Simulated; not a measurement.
# Glassy 43SiO2-23Al2O3-34BaO (mol %) (109 atoms): from LDA to hybrid functionals, part 2 of 3

Wanted: a ladder of functionals for glassy 43SiO2-23Al2O3-34BaO (mol %) (109 atoms) at one geometry.

Kohn-Sham DFT, PBE, PAW (set soft_2), plane waves.

The cell: 15 Si, 16 Al, 12 Ba and 66 O. The quench rate of 50 K/ps far exceeds what a furnace or splat quench reaches. The starting topology of bonds comes from the classical model. The Brillouin zone is sampled at Γ only, in a cell whose shortest periodic width is 12 Å. The levels lack spin–orbit coupling.

So far. Step 2 (Plane-wave single point): The r.m.s. force component of 1.3 eV/Å and the pressure of 6.0 GPa set the scale for the differences below.

### 3. Functional HSE06

HSE06 mixes in a quarter of exact exchange at short range, which counters self-interaction, at a higher cost.

This step: Kohn-Sham DFT, HSE06, PAW (set soft_2), plane waves.

input.yaml

```yaml
crystal:
  lattice:
    - [11.62145, 0.0, 0.0]
    - [0.0, 11.62145, 0.0]
    - [0.0, 0.0, 11.62145]
  atoms:
    [... the 109 atom lines of step 2 ...]
kpoints:
  mp_grid: { grid: [1, 1, 1] }
hamiltonian:
  xc: hse06
scf:
  occupations: { method: fermi_dirac, width: 0.025 }
output:
  forces: true
  stress: true
  populations: true
  dos:
    method: { smearing: { sigma: 0.08 } }
    de: 0.1
    projected: { site_lists: { Al: [Al], Ba: [Ba], O: [O], Si: [Si] } }
  eigenvalues: true
```

Command:

```bash
> dft run input.yaml --threads 4 --pin off --max-ram 8192MiB --backend cpu --events-out ev --progress --plain --runs-dir out
```

What it wrote:

```text
Warning: output.stress: scf.convergence.dr2_threshold = 1e-7 eV (the SCF's general default) is looser than the 1.6e-9 eV advised for a printed stress (1e-10 eV for each atom of the cell: 109, of which 16 are counted). What an SCF threshold leaves in a stress goes as its square root, and in the free energy as the threshold itself, and one threshold admits the most on a small cell: [...]
Warning: output.stress: scf.exx.energy_threshold = 1e-6 eV is looser than the 1.6e-7 eV advised for a stress under a hybrid functional (1e-8 eV for each atom of the cell: 109, of which 16 are counted). Every SCF of the exchange loop can meet its threshold on dr2 while the loop round them stops early: [...]
exact exchange: scf.exx.singularity resolves to wigner_seitz, which cuts the screened interaction at the faces of the exchange supercell's Wigner-Seitz cell, so that each pair interacts once, at the shortest of its separations (the periodic images that this leaves out come, [...]
[...]
Crystal: 109 atoms, lattice volume = 1569.571 Å³
Basis set: ecut = 420 eV, 30839 PW (Γ), exchange–correlation on 160×160×160 points (8 copies of the dense FFT grid, shifted against one another)
Bands: 421, of which v1, the nominal top of the filled ones, is band 312 counted from 1 (311 counted from 0)
Symmetry: 1 space group operations
[...]
k-points: 1
[...]
SCF iter   1: F=—  HF=-127121.892083 eV  |F-HF|=—  |Δ(HF+E_count)|=         —  Δρ=2.32e-3  dr2=1.08e-1  ethr=1.77e-3  ⟨swp⟩=20.0  Hψ=3368  notcnv=1  reapply=1
[...]
SCF iter   4: F=—  HF=-127121.976202 eV  |F-HF|=—  |Δ(HF+E_count)|=   4.58e-3  Δρ=4.18e-4  dr2=2.17e-3  ethr=6.75e-7  ⟨swp⟩=7.0  Hψ=1112  notcnv=0  defer=16
SCF iter   5: F=-127121.976497 eV  HF=-127121.976414 eV  |F-HF|=8.36e-5  |Δ(HF+E_count)|=   2.12e-4  Δρ=1.24e-4  dr2=1.54e-4  ethr=3.48e-7  ⟨swp⟩=6.0  Hψ=864  notcnv=0  defer=14
SCF 1 stopped early in 5 iterations: F = -127121.976497 eV  dr2 = 1.54e-4
[...]
Exchange kernel: α = 0.2500, screened, ω = 0.2079 Å⁻¹, Wigner–Seitz truncation, v(0) = 968.6477 eV·Å³, q-mesh 1×1×1, nearest image of the exchange supercell L = 11.62 Å, pair-density grid 60×60×60, without the augmentation charges, whose exchange is taken in its separable form (sized by the pseudopotential files, [...]
Frozen-core exchange: fock
SCF iter   1: F=—  HF=-127188.401685 eV  |F-HF|=—  |Δ(HF+E_count)|=         —  Δρ=6.62e-3  dr2=7.86e-1  ethr=2.46e-7  ⟨swp⟩=20.0  Hψ=3175  notcnv=15
[...]
SCF iter   7: F=—  HF=-127188.324263 eV  |F-HF|=—  |Δ(HF+E_count)|=   6.79e-4  Δρ=6.22e-5  dr2=9.13e-5  ethr=6.77e-8  ⟨swp⟩=5.0  Hψ=1193  notcnv=0
SCF iter   8: F=-127188.324239 eV  HF=-127188.324247 eV  |F-HF|=7.70e-6  |Δ(HF+E_count)|=   1.64e-5  Δρ=2.39e-5  dr2=4.16e-5  ethr=8.99e-9  ⟨swp⟩=6.0  Hψ=976  notcnv=0  defer=2
SCF 2 stopped early in 8 iterations: F = -127188.324239 eV  dr2 = 4.16e-5
  Residual-converged pass: ⟨swp⟩=4.0  Hψ=1308  notcnv=0  max |occ|·‖R‖ = 4.7e-6 eV (tolerance 6.7e-6 eV)  dr2=4.19e-5  dr2_onsite=5.42e-7  max |Δocc| = 0.0e0
hybrid outer 1: dexx = +2.271e-1 eV, tail = 3.57e-4 eV
[...]
Frozen-core exchange: fock
SCF iter   1: F=—  HF=-127188.320199 eV  |F-HF|=—  |Δ(HF+E_count)|=         —  Δρ=4.68e-5  dr2=2.46e-5  ethr=2.86e-7  ⟨swp⟩=20.0  Hψ=1494  notcnv=8
[...]
SCF iter   5: F=-127188.320204 eV  HF=-127188.320204 eV  |F-HF|=1.34e-9  |Δ(HF+E_count)|=   1.07e-8  Δρ=6.68e-7  dr2=8.20e-9  ethr=7.21e-12  ⟨swp⟩=6.0  Hψ=1075  notcnv=0  defer=17
SCF 3 converged in 5 iterations: F = -127188.320204 eV  dr2 = 8.20e-9
[...]
hybrid outer 2: dexx = +3.992e-6 eV, tail = 6.00e-8 eV, Δε = 3.05e-3 eV (about 4.80e-5 eV left of the loop's levels), ΔF = 5.86e-3 eV/Å (tail 4.47e-4)
hybrid SCF converged: 2 outer / 13 inner (+5 warm-up), last move |dexx| = 3.99e-6 eV, tail = 6.00e-8 eV
Stability not checked: this state was not tested for a lower state beside it, because the functional holds exact exchange (a hybrid, or Hartree-Fock), whose exchange loop this test does not read (fock_operator; see scf.lower_state_search)
Free energy (F): -127188.320204 eV
Frozen-core exchange: fock
[...]
Internal energy: -127188.320204 eV  (E = F + TS)
E sigma→0 (E₀):  -127188.320204 eV
Fermi energy:    6.976613 eV
[...]
Σ components = -127188.320204   (vs F -127188.320204, Δ=-1.46e-11)
--- Forces (eV/Å), atoms counted from 1 ---
  atom   1  Si    -0.30250714     1.59266073    -2.52463542
  atom   2  Si     0.25977581     3.15700310     1.48805461
  atom   3  Si     2.42592115    -1.06498616    -3.08760541
  atom   4  Si    -1.19752071     0.75860110     0.03265435
[...]
atom 109  O      2.69180378     0.25699574    -0.89227796
  max |Σ_I F_I| component: 4.10e-4 eV/Å
--- Stress (GPa, compression-positive) ---
        1.131010       1.491154       0.408837
        1.491148       3.703030      -0.796723
        0.408835      -0.796720       1.207910
  P = ⅓ Tr σ = 2.0140 GPa (20.140 kbar)
--- Band table (eV) ---
[...]
--- Löwdin populations: 109 sites ---
  site symbol       q [e]
     0     Si      2.2174
     1     Si      2.2470
     2     Si      2.2445
[...]
108      O      6.8411
  spilling = 0.012469 (of n_electrons = 624.000000)
```

The job ended after 9 min (4 threads of Arm Neoverse V2, shared host; peak memory 5.6 GiB).

The program notes that the exchange threshold is loose for the stress and the SCF threshold is loose for the stress.

Forces differ from the reference by 168 meV/Å r.m.s., 12 % of their size; the pressure by -4.0 GPa and the gap by +1.5 eV. It took 9 min and 18 cycles; the reference's time can't be set against it, since the two runs asked for unlike analyses.

The run gave:

```
free energy                                      : -127188.3202 eV
free energy per atom                             : -1166.8653 eV/atom
SCF cycles                                       : 18
pressure                                         : 2.014 GPa
r.m.s. force component                           : 1.287 eV/Å
longest force                                    : 5.452 eV/Å
Fermi energy                                     : 6.977 eV
gap (highest filled to lowest empty level) : 4.569 eV
spilling of the projection                       : 0.01247
```

Length of the force by element and coordination:

| element | coordination | atoms | mean length of the force (eV/Å) | spread | least | most |
| --- | --- | --- | --- | --- | --- | --- |
| Al | all | 16 | 1.81 | 0.940 | 0.762 | 4.04 |
| Al | 3 | 1 | 0.862 | 0 | 0.862 | 0.862 |
| Al | 4 | 13 | 2.03 | 0.914 | 0.876 | 4.04 |
| Al | 6 | 2 | 0.881 | 0.120 | 0.762 | 1.00 |
| Ba | all | 12 | 0.952 | 0.260 | 0.512 | 1.23 |
| Ba | 5 | 1 | 1.01 | 0 | 1.01 | 1.01 |
| Ba | 6 | 3 | 0.977 | 0.232 | 0.671 | 1.23 |
| Ba | 7 | 3 | 0.782 | 0.251 | 0.512 | 1.12 |
| Ba | 8 | 5 | 1.03 | 0.261 | 0.519 | 1.22 |
| O | all | 66 | 1.86 | 1.16 | 0.433 | 5.45 |
| O | 2 | 8 | 2.06 | 1.31 | 0.610 | 4.09 |
| O | 3 | 39 | 1.85 | 1.23 | 0.535 | 5.45 |
| O | 4 | 17 | 1.88 | 0.932 | 0.433 | 3.46 |
| O | 5 | 2 | 1.16 | 0.261 | 0.899 | 1.42 |
| Si | all | 15 | 2.90 | 1.16 | 1.11 | 4.34 |

Löwdin charges by element and coordination (they lack the spilled electrons, 0.071 e an atom on average):

| element | coordination | atoms | mean charge (e) | spread | least | most |
| --- | --- | --- | --- | --- | --- | --- |
| Al | all | 16 | 1.29 | 0.0521 | 1.21 | 1.40 |
| Al | 3 | 1 | 1.34 | 0 | 1.34 | 1.34 |
| Al | 4 | 13 | 1.28 | 0.0553 | 1.21 | 1.40 |
| Al | 6 | 2 | 1.28 | 0.0137 | 1.26 | 1.29 |
| Ba | all | 12 | 1.91 | 0.03 | 1.87 | 1.96 |
| Ba | 5 | 1 | 1.91 | 0 | 1.91 | 1.91 |
| Ba | 6 | 3 | 1.89 | 0.0156 | 1.87 | 1.91 |
| Ba | 7 | 3 | 1.90 | 0.03 | 1.88 | 1.94 |
| Ba | 8 | 5 | 1.93 | 0.0241 | 1.89 | 1.96 |
| O | all | 66 | -0.938 | 0.076 | -1.14 | -0.808 |
| O | 2 | 8 | -0.869 | 0.0629 | -1.02 | -0.808 |
| O | 3 | 39 | -0.927 | 0.0657 | -1.07 | -0.84 |
| O | 4 | 17 | -0.992 | 0.0702 | -1.14 | -0.856 |
| O | 5 | 2 | -0.961 | 0.0431 | -1.00 | -0.918 |
| Si | all | 15 | 1.74 | 0.0573 | 1.59 | 1.83 |

Density of states as counts of states in windows of 1 eV (from the Fermi level), total and the larger projections:

| from (eV) | to (eV) | total | O p |
| --- | --- | --- | --- |
| -10 | -9 | 23.9 | 18.2 |
| -9 | -8 | 26.7 | 20.8 |
| -8 | -7 | 46.1 | 37.4 |
| -7 | -6 | 58.5 | 50.4 |
| -6 | -5 | 71.8 | 65.1 |
| -5 | -4 | 66.9 | 62.5 |
| -4 | -3 | 63.2 | 59.9 |
| -3 | -2 | 13.9 | 13.1 |
| -2 | 2 | 0.0 | 0.0 |
| 2 | 3 | 4.2 | 0.2 |
| 3 | 4 | 24.0 | 1.2 |
| 4 | 5 | 35.9 | 1.6 |

The curve was stored every 0.10 eV, coarse against its broadening of 0.08 eV, so these counts are rough.

Between -26 and -10 eV lie 229 more states.

The levels nearest the highest filled one (over half full), pooled over k-points and spins:

| level less the highest filled one (eV) | occupation |
| --- | --- |
| -0.556 | 2 |
| -0.480 | 2 |
| -0.341 | 2 |
| -0.187 | 2 |
| -0.179 | 2 |
| 0 | 2 |
| 4.57 | 0 |
| 5.25 | 0 |
| 5.38 | 0 |
| 5.42 | 0 |
| 5.44 | 0 |
| 5.52 | 0 |

### 4. Functional r2SCAN (500 eV)

The meta-GGA r2SCAN uses the kinetic energy density as well as the density and its gradient. Besides, the cutoff goes from 420 to 500 eV.

This step: Kohn-Sham DFT, r2SCAN, PAW (set soft_2), plane waves.

input.yaml: that of step 3 with these lines changed.

```diff
@@ -10,3 +10,3 @@
 hamiltonian:
-  xc: hse06
+  xc: r2scan
 scf:
```

What it wrote:

```text
[...]
Crystal: 109 atoms, lattice volume = 1569.571 Å³
Basis set: ecut = 500 eV, 39607 PW (Γ), exchange–correlation on 360×360×360 points (64 copies of the dense FFT grid, shifted against one another)
Bands: 421, of which v1, the nominal top of the filled ones, is band 312 counted from 1 (311 counted from 0)
Symmetry: 1 space group operations
[...]
k-points: 1
[...]
SCF iter   1: F=—  HF=-127490.035651 eV  |F-HF|=—  |Δ(HF+E_count)|=         —  Δρ=7.94e-3  dr2=1.21e0  dr2_τ=7.63e0  ethr=1.77e-3  ⟨swp⟩=7.0  Hψ=2127  notcnv=0  defer=61
[...]
SCF iter   9: F=—  HF=-127493.483509 eV  |F-HF|=—  |Δ(HF+E_count)|=   1.40e-7  Δρ=3.05e-6  dr2=1.51e-7  dr2_τ=1.71e-8  ethr=2.26e-10  ⟨swp⟩=2.0  Hψ=614  notcnv=0  defer=103
SCF iter  10: F=-127493.483509 eV  HF=-127493.483509 eV  |F-HF|=2.92e-9  |Δ(HF+E_count)|=   4.47e-8  Δρ=1.55e-6  dr2=3.66e-8  dr2_τ=4.55e-9  ethr=1.60e-11  ⟨swp⟩=20.0  Hψ=2911  notcnv=0
SCF 1 converged in 10 iterations: F = -127493.483509 eV  dr2 = 3.66e-8
[...]
SCF converged after 10 iterations
Free energy (F): -127493.483509 eV
[...]
Internal energy: -127493.483509 eV  (E = F + TS)
E sigma→0 (E₀):  -127493.483509 eV
Fermi energy:    7.260276 eV
[...]
Σ components = -127493.483509   (vs F -127493.483509, Δ=0.00e0)
--- Forces (eV/Å), atoms counted from 1 ---
  atom   1  Si    -0.26929842     1.56692545    -2.49005714
  atom   2  Si     0.20233143     3.13341921     1.38983881
  atom   3  Si     2.48066387    -1.04660469    -3.07751619
  atom   4  Si    -1.23231667     0.66738114     0.03444471
[...]
atom 109  O      2.72068229     0.24265420    -0.85918643
  max |Σ_I F_I| component: 1.43e-4 eV/Å
--- Stress (GPa, compression-positive) ---
        1.142830       1.569191       0.394661
        1.569182       3.771372      -0.782438
        0.394641      -0.782429       1.361088
  P = ⅓ Tr σ = 2.0918 GPa (20.918 kbar)
--- Band table (eV) ---
[...]
--- Löwdin populations: 109 sites ---
  site symbol       q [e]
     0     Si      2.2126
     1     Si      2.2410
     2     Si      2.2369
[...]
108      O      6.8460
  spilling = 0.012604 (of n_electrons = 624.000000)
```

It took 74 s on 4 threads; peak memory 4.6 GiB; 4.8 min of CPU time.

Forces differ from the reference by 145 meV/Å r.m.s., 11 % of their size; the pressure by -3.9 GPa and the gap by +0.51 eV. It took 74 s and 10 cycles; the reference's time can't be set against it, since the two runs asked for unlike analyses.

### 5. Functional LDA

LDA has no gradient correction and tends to overbind.

This step: Kohn-Sham DFT, LDA, PAW (set soft_2), plane waves.

input.yaml: that of step 4 with these lines changed.

```diff
@@ -10,3 +10,3 @@
 hamiltonian:
-  xc: r2scan
+  xc: lda
 scf:
```

What it wrote:

```text
[...]
Crystal: 109 atoms, lattice volume = 1569.571 Å³
Basis set: ecut = 420 eV, 30839 PW (Γ)
Bands: 421, of which v1, the nominal top of the filled ones, is band 312 counted from 1 (311 counted from 0)
Symmetry: 1 space group operations
[...]
k-points: 1
[...]
SCF iter   1: F=—  HF=-123486.250597 eV  |F-HF|=—  |Δ(HF+E_count)|=         —  Δρ=1.32e-2  dr2=2.61e0  ethr=1.77e-3  ⟨swp⟩=6.0  Hψ=1967  notcnv=0  defer=94
[...]
SCF iter   9: F=—  HF=-123485.509268 eV  |F-HF|=—  |Δ(HF+E_count)|=   1.53e-7  Δρ=5.11e-6  dr2=4.80e-7  ethr=5.44e-10  ⟨swp⟩=2.0  Hψ=618  notcnv=0  defer=103
SCF iter  10: F=-123485.509268 eV  HF=-123485.509268 eV  |F-HF|=4.15e-9  |Δ(HF+E_count)|=   1.11e-7  Δρ=1.89e-6  dr2=7.48e-8  ethr=1.60e-11  ⟨swp⟩=20.0  Hψ=3150  notcnv=0
SCF 1 converged in 10 iterations: F = -123485.509268 eV  dr2 = 7.48e-8
[...]
SCF converged after 10 iterations
Free energy (F): -123485.509268 eV
[...]
Internal energy: -123485.509268 eV  (E = F + TS)
E sigma→0 (E₀):  -123485.509268 eV
Fermi energy:    6.851795 eV
[...]
Σ components = -123485.509268   (vs F -123485.509268, Δ=0.00e0)
--- Forces (eV/Å), atoms counted from 1 ---
  atom   1  Si    -0.23016724     1.53023970    -2.42037379
  atom   2  Si     0.15292011     3.00763059     1.30752604
  atom   3  Si     2.41840222    -0.97736313    -3.01410258
  atom   4  Si    -1.22531243     0.57688621     0.03136118
[...]
atom 109  O      2.68869053     0.30464739    -0.90985788
  max |Σ_I F_I| component: 1.91e-4 eV/Å
--- Stress (GPa, compression-positive) ---
       -2.030094       1.425448       0.260401
        1.425448       0.460502      -0.765955
        0.260401      -0.765955      -1.945875
  P = ⅓ Tr σ = -1.1718 GPa (-11.718 kbar)
--- Band table (eV) ---
[...]
--- Löwdin populations: 109 sites ---
  site symbol       q [e]
     0     Si      2.3228
     1     Si      2.3481
     2     Si      2.3460
[...]
108      O      6.7816
  spilling = 0.013248 (of n_electrons = 624.000000)
```

Elapsed: 30 s, on 4 threads; peak memory 2 GiB.

Forces differ from the reference by 161 meV/Å r.m.s., 12 % of their size; the pressure by -7.1 GPa and the gap by -0.19 eV.

### 6. Functional PBE0

PBE0 mixes in a quarter of exact exchange at all ranges.

This step: Kohn-Sham DFT, PBE0, PAW (set soft_2), plane waves.

input.yaml: that of step 5 with these lines changed.

```diff
@@ -10,3 +10,3 @@
 hamiltonian:
-  xc: lda
+  xc: pbe0
 scf:
```

What it wrote:

```text
[...]
Crystal: 109 atoms, lattice volume = 1569.571 Å³
Basis set: ecut = 420 eV, 30839 PW (Γ), exchange–correlation on 160×160×160 points (8 copies of the dense FFT grid, shifted against one another)
Bands: 421, of which v1, the nominal top of the filled ones, is band 312 counted from 1 (311 counted from 0)
Symmetry: 1 space group operations
[...]
k-points: 1
[...]
SCF iter   1: F=—  HF=-127121.938978 eV  |F-HF|=—  |Δ(HF+E_count)|=         —  Δρ=2.32e-3  dr2=1.08e-1  ethr=1.77e-3  ⟨swp⟩=20.0  Hψ=3367  notcnv=1  reapply=1
[...]
SCF iter   4: F=—  HF=-127122.023020 eV  |F-HF|=—  |Δ(HF+E_count)|=   4.58e-3  Δρ=4.18e-4  dr2=2.17e-3  ethr=6.75e-7  ⟨swp⟩=7.0  Hψ=1110  notcnv=0  defer=16
SCF iter   5: F=-127122.023314 eV  HF=-127122.023231 eV  |F-HF|=8.31e-5  |Δ(HF+E_count)|=   2.11e-4  Δρ=1.25e-4  dr2=1.55e-4  ethr=3.48e-7  ⟨swp⟩=6.0  Hψ=860  notcnv=0  defer=13
SCF 1 stopped early in 5 iterations: F = -127122.023314 eV  dr2 = 1.55e-4
[...]
Frozen-core exchange: fock
SCF iter   1: F=—  HF=-127187.137350 eV  |F-HF|=—  |Δ(HF+E_count)|=         —  Δρ=6.31e-3  dr2=7.31e-1  ethr=2.48e-7  ⟨swp⟩=20.0  Hψ=3179  notcnv=14
[...]
SCF iter   6: F=—  HF=-127187.144189 eV  |F-HF|=—  |Δ(HF+E_count)|=   9.43e-4  Δρ=1.56e-4  dr2=3.69e-4  ethr=2.48e-7  ⟨swp⟩=7.0  Hψ=1079  notcnv=0  defer=1
SCF iter   7: F=-127187.144079 eV  HF=-127187.144088 eV  |F-HF|=9.30e-6  |Δ(HF+E_count)|=   1.00e-4  Δρ=3.54e-5  dr2=2.52e-5  ethr=5.73e-8  ⟨swp⟩=6.0  Hψ=823  notcnv=0
SCF 2 stopped early in 7 iterations: F = -127187.144079 eV  dr2 = 2.52e-5
[...]
hybrid outer 1: dexx = +3.035e-1 eV, tail = 4.09e-4 eV
Frozen-core exchange: fock
SCF iter   1: F=—  HF=-127187.140388 eV  |F-HF|=—  |Δ(HF+E_count)|=         —  Δρ=3.30e-5  dr2=1.45e-5  ethr=3.27e-7  ⟨swp⟩=20.0  Hψ=1472  notcnv=8
[...]
SCF iter   5: F=—  HF=-127187.140403 eV  |F-HF|=—  |Δ(HF+E_count)|=   1.18e-7  Δρ=2.11e-6  dr2=4.81e-8  ethr=1.08e-11  ⟨swp⟩=6.0  Hψ=1351  notcnv=0  defer=27
SCF iter   6: F=-127187.140403 eV  HF=-127187.140403 eV  |F-HF|=4.76e-9  |Δ(HF+E_count)|=   9.98e-9  Δρ=7.18e-7  dr2=5.86e-9  ethr=7.51e-12  ⟨swp⟩=4.0  Hψ=909  notcnv=0  defer=21
SCF 3 converged in 6 iterations: F = -127187.140403 eV  dr2 = 5.86e-9
[...]
Free energy (F): -127187.140403 eV
Frozen-core exchange: fock
[...]
Internal energy: -127187.140403 eV  (E = F + TS)
E sigma→0 (E₀):  -127187.140403 eV
Fermi energy:    6.948650 eV
[...]
Σ components = -127187.140403   (vs F -127187.140403, Δ=0.00e0)
--- Forces (eV/Å), atoms counted from 1 ---
  atom   1  Si    -0.30628371     1.58783694    -2.52263268
  atom   2  Si     0.26215851     3.15660245     1.49241377
  atom   3  Si     2.41306839    -1.06083077    -3.08352708
  atom   4  Si    -1.19561392     0.76243382     0.03050117
[...]
atom 109  O      2.68292742     0.25329563    -0.88966207
  max |Σ_I F_I| component: 1.05e-4 eV/Å
--- Stress (GPa, compression-positive) ---
        1.033371       1.495028       0.412630
        1.495019       3.605807      -0.798997
        0.412628      -0.798992       1.122630
  P = ⅓ Tr σ = 1.9206 GPa (19.206 kbar)
--- Band table (eV) ---
[...]
--- Löwdin populations: 109 sites ---
  site symbol       q [e]
     0     Si      2.2176
     1     Si      2.2470
     2     Si      2.2446
[...]
108      O      6.8412
  spilling = 0.012449 (of n_electrons = 624.000000)
```

Elapsed: 8.5 min, on 4 threads; peak memory 5.6 GiB.

Forces differ from the reference by 171 meV/Å r.m.s., 13 % of their size; the pressure by -4.0 GPa and the gap by +2.2 eV. It took 8.5 min and 18 cycles; the reference's time can't be set against it, since the two runs asked for unlike analyses.

(Continued in part 3 of 3.)

[Logs are printed without paths, hosts, clocks, repeated set-up lines and the standing remarks that a program may print on its own settings, such as how far it seeks lower states.]

[Hosts, paths, dates, database ids (printed as entryN), source tags and the programs' standing remarks are cut or masked in the printed files.]
